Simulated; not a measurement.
# Linear and quadratic Stark coefficients of the band gap in a hypothetical Y₂NOF MXene monolayer

## What is wanted

A gate field changes the band gap of a polar sheet, and a device model needs that change as a short formula rather than a new band calculation at every voltage. The material here is Y₂NOF, a hypothetical MXene with nitrogen in the middle, an yttrium layer on either side, and oxygen and fluorine on opposite faces. The usual ionic charges balance, so a wide gap is expected. The two faces differ, so the gap may depend on the sign of the field.

The gap is computed without field and at three fields along the normal. These give the linear and quadratic coefficients, which are then tested at a withheld field of −0.25 V/Å.

| quantity | symbol | value | unit | origin |
| --- | --- | --- | --- | --- |
| gap without field | $E_0$ | 3.8523 | eV | computed [1] |
| withheld field, as in the vacuum outside | $F^*$ | −0.25 | V/Å | setting of the series |
| distance between the outermost atomic planes | $t$ | 4.728 | Å | computed [1] |

[1] Computed: unnamed code, plane-wave DFT, PBEsol-D3(BJ), built-in PAW.

The field $F$ is the one in the vacuum outside the monolayer, that is, the displacement field over $\varepsilon_0$. The atoms are held at their zero-field places, so only the electrons respond.

## Model

A field along $z$ adds $eFz$ to an electron's energy. The charge it induces adds a potential of its own, which is expanded in $F$ along with the rest:

$$H(F)=H_0+FV_1+F^2V_2+\dots$$

Here $V_1$ is $ez$ plus the first-order induced potential, and $V_2$ is the second-order induced potential. For a nondegenerate edge state $n$, put $\psi=\psi_n+F\psi^{(1)}+\dots$ and $E=E_n+FE^{(1)}+F^2E^{(2)}+\dots$ into $H\psi=E\psi$. The terms of first order are

$$(H_0-E_n)\psi^{(1)}+(V_1-E^{(1)})\psi_n=0.$$

Projection on $\psi_n$, and then on any other state $\psi_m$ of the same in-plane wave vector, gives

$$E^{(1)}=\langle n|V_1|n\rangle,\qquad \langle m|\psi^{(1)}\rangle=\frac{\langle m|V_1|n\rangle}{E_n-E_m}.$$

The second-order terms projected on $\psi_n$ give

$$E^{(2)}=\langle n|V_2|n\rangle+\sum_{m\ne n}\frac{|\langle m|V_1|n\rangle|^2}{E_n-E_m}.$$

Subtracting the valence edge (v) from the conduction edge (c), and stopping at second order, gives

$$E_g=E_0+aF+bF^2,\qquad a=E_c^{(1)}-E_v^{(1)},\quad b=E_c^{(2)}-E_v^{(2)}.$$

This assumes that the same two states remain the edges throughout. If screening is also taken as uniform where they lie, $V_1=ez/\varepsilon_{\rm eff}$ plus a constant, and

$$a=\frac{e(\bar z_c-\bar z_v)}{\varepsilon_{\rm eff}}.$$

Thus $|a|/e$ is the effective separation $d/\varepsilon_{\rm eff}$ of electron and hole. A mirror plane parallel to the layers, or an inversion centre, would make $a$ vanish.

Division by the field turns the law into a straight line:

$$Y=\frac{E_g-E_0}{F}=a+bF.$$

Setting the derivatives of $\sum_i(Y_i-a-bF_i)^2$ with respect to $a$ and $b$ to zero gives

$$a=\bar Y-b\bar F,\qquad b=\frac{S_{xy}}{S_{xx}},$$

with $S_{xx}=\sum u^2$, $S_{xy}=\sum uw$, $u=F-\bar F$ and $w=Y-\bar Y$.

## Working the coefficients

At 0.15 V/Å, for example, $Y=(3.8207-3.8523)/0.15=-0.211$ e Å.

Fitted rows; u = F less its mean, w = Y less its mean; the sums of the last two columns are S_xx and S_xy (computed: unnamed code, plane-wave DFT, PBEsol-D3(BJ), built-in PAW):

| E_g (eV) | F (V/Å) | Y (e Å) | u | w | u² | u·w |
| --- | --- | --- | --- | --- | --- | --- |
| 3.8584 | −0.03 | −0.203 | −0.080 | 0.0027 | 0.006400 | −0.00021600 |
| 3.8462 | 0.03 | −0.203 | −0.020 | 0.0027 | 0.000400 | −0.00005400 |
| 3.8207 | 0.15 | −0.211 | 0.100 | −0.0053 | 0.010000 | −0.00053000 |
| sum | 0.15 | −0.617 |  |  | 0.016800 | −0.00080000 |
| mean | 0.050 | −0.2057 |  |  |  |  |

The slope and intercept are

$$b=\frac{-8.0000\times10^{-4}}{0.016800}=-0.0476\ e\,\text{Å}^2/\text{V},$$

$$a=-0.2057-(-0.0476)(0.050)=-0.2033\ e\,\text{Å}.$$

Since 1 V/nm is 0.1 V/Å, the tuning at small field is

$$\frac{dE_g}{dF}=-0.2033\times0.1\times10^3=-20.3\ \text{meV per V/nm}.$$

As a share of the distance between the outermost atomic planes, the effective separation is

$$\frac{|a|}{e\,t}=\frac{0.2033}{4.728}=0.043.$$

The negative sign of $a$ places the conduction state at lower $z$ than the valence state. If the electronic screening is roughly fourfold, a guess for a wide-gap ionic sheet, the real separation is about 0.8 Å. On that estimate the two states are not confined to opposite faces.

The negative $b$ fits edges pushed into the gap by their neighbours in energy: the conduction edge down by states above it, the valence edge up by states below. It does not prove this, because $V_2$ also contributes.

## Prediction and its doubt

At the withheld field $F^*$, the two-term law gives

$$E^*=3.8523+(-0.2500)\left[-0.2033+(-0.0476)(-0.2500)\right]=3.900\ \text{eV}.$$

The linear term alone gives

$$E^*_{\rm lin}=3.8523+(-0.2033)(-0.2500)=3.903\ \text{eV}.$$

Residuals of the line, Y less (intercept + slope × F) (arithmetic):

| F | Y | line | residual |
| --- | --- | --- | --- |
| −0.03 | −0.203 | −0.2019 | −0.0011 |
| 0.03 | −0.203 | −0.2047 | 0.0017 |
| 0.15 | −0.211 | −0.2104 | −0.0006 |

Three rows and two coefficients leave one degree of freedom, so the scatter is

$$s=\sqrt{\frac{0.0011^2+0.0017^2+0.0006^2}{3-2}}=0.0021\ e\,\text{Å}.$$

For independent errors of equal size, the variances of a new row, of the mean and of the slope's contribution add:

$$\sigma_{\rm pred}=0.0021\sqrt{1+\frac13+\frac{(-0.3000)^2}{0.016800}}=0.0054\ e\,\text{Å}.$$

Multiplied by the size of the field, this is a little over 1 meV in the gap. It is a yardstick, not a probability, because the calculations are deterministic. The scatter is itself no larger than rounding can produce: 0.0001 eV in a gap difference, divided by 0.03 V/Å, is about 0.003 e Å. Rounding can move $b$ by about 0.02 e Å²/V and the extrapolated gap by about 2 meV.

| quantity | estimate | reference | unit | estimate less reference |
| --- | --- | --- | --- | --- |
| gap at −0.25 V/Å, two terms | 3.900 | 3.894 (a) | eV | +0.0060 |
| the same, linear term alone | 3.903 | 3.894 (a) | eV | +0.0090 |

(a) Full calculation of the withheld field, by the program, plane-wave DFT, PBEsol-D3(BJ), built-in PAW.

## What the comparison shows

The reference is a full calculation at the same level of theory, so it tests the field law and not the functional. The two-term law overshoots by 6 meV, about one seventh of the computed shift of 0.042 eV. The quadratic term has the right sign but removes only a third of the linear law's miss.

Rounding is too small to explain this. Nor can a better choice of the two coefficients do so. The gaps at ±0.03 V/Å fix $a$ closely through their difference. Lowering the prediction by 6 meV would then need $b$ more negative by about 0.1 e Å²/V, which would lower the gap at +0.15 V/Å by some 2 meV, far beyond its rounding. The two-term law therefore does not cover the whole range.

The full calculations show the cause: another state has become the valence edge. At −0.25 V/Å the highest valence state lies at Γ, the centre of the Brillouin zone. Without field and at the three fitted fields it lies elsewhere in the zone, and the Γ state is lower by roughly 30 to 65 meV. That distance shrinks as the field goes from positive to negative. Continuing the trend puts the crossing near −0.2 V/Å, and at −0.25 V/Å the Γ state roughly 7 meV above the old edge. This is enough to account for the miss. The law follows the old edge and so overshoots, because its assumption that the same two states remain the edges has failed.

## Use and next calculations

The linear coefficient is suitable for small fields with clamped atoms. At −0.25 V/Å the directly computed 3.894 eV should replace the extrapolation. The absolute gap is understated by the semilocal functional; its change with field is sounder.

Runs at −0.15 and −0.20 V/Å, with the wave vector of both edges recorded, would locate the crossing more closely. A separate fit of the gap measured from the Γ state would then carry the formula beyond it. Gaps printed to more digits would sharpen $b$. For a static gate, the atoms must also be relaxed in the field, since their displacement changes both the screening and the gap.

For Y₂NOF, the gap does depend on the sign of the field: it falls at positive field and rises at negative field. The linear shift is weak because the edge states have a small screened separation. The short formula serves as long as the same valence state remains the edge; past the crossing a device model needs a second branch.

Wall times in the study that this comes from, which may hold more runs than are used here (PBEsol-D3(BJ), Y2NOF, 5 atoms, k-mesh 18×18×1, cutoff 420 eV), all on 2 threads of Arm Neoverse V1, shared host:

| run | runs | wall time |
| --- | --- | --- |
| SCF, bands and DOS | 2 | 40 to 47 s each |
| SCF and bands | 3 | 26 to 29 s each |
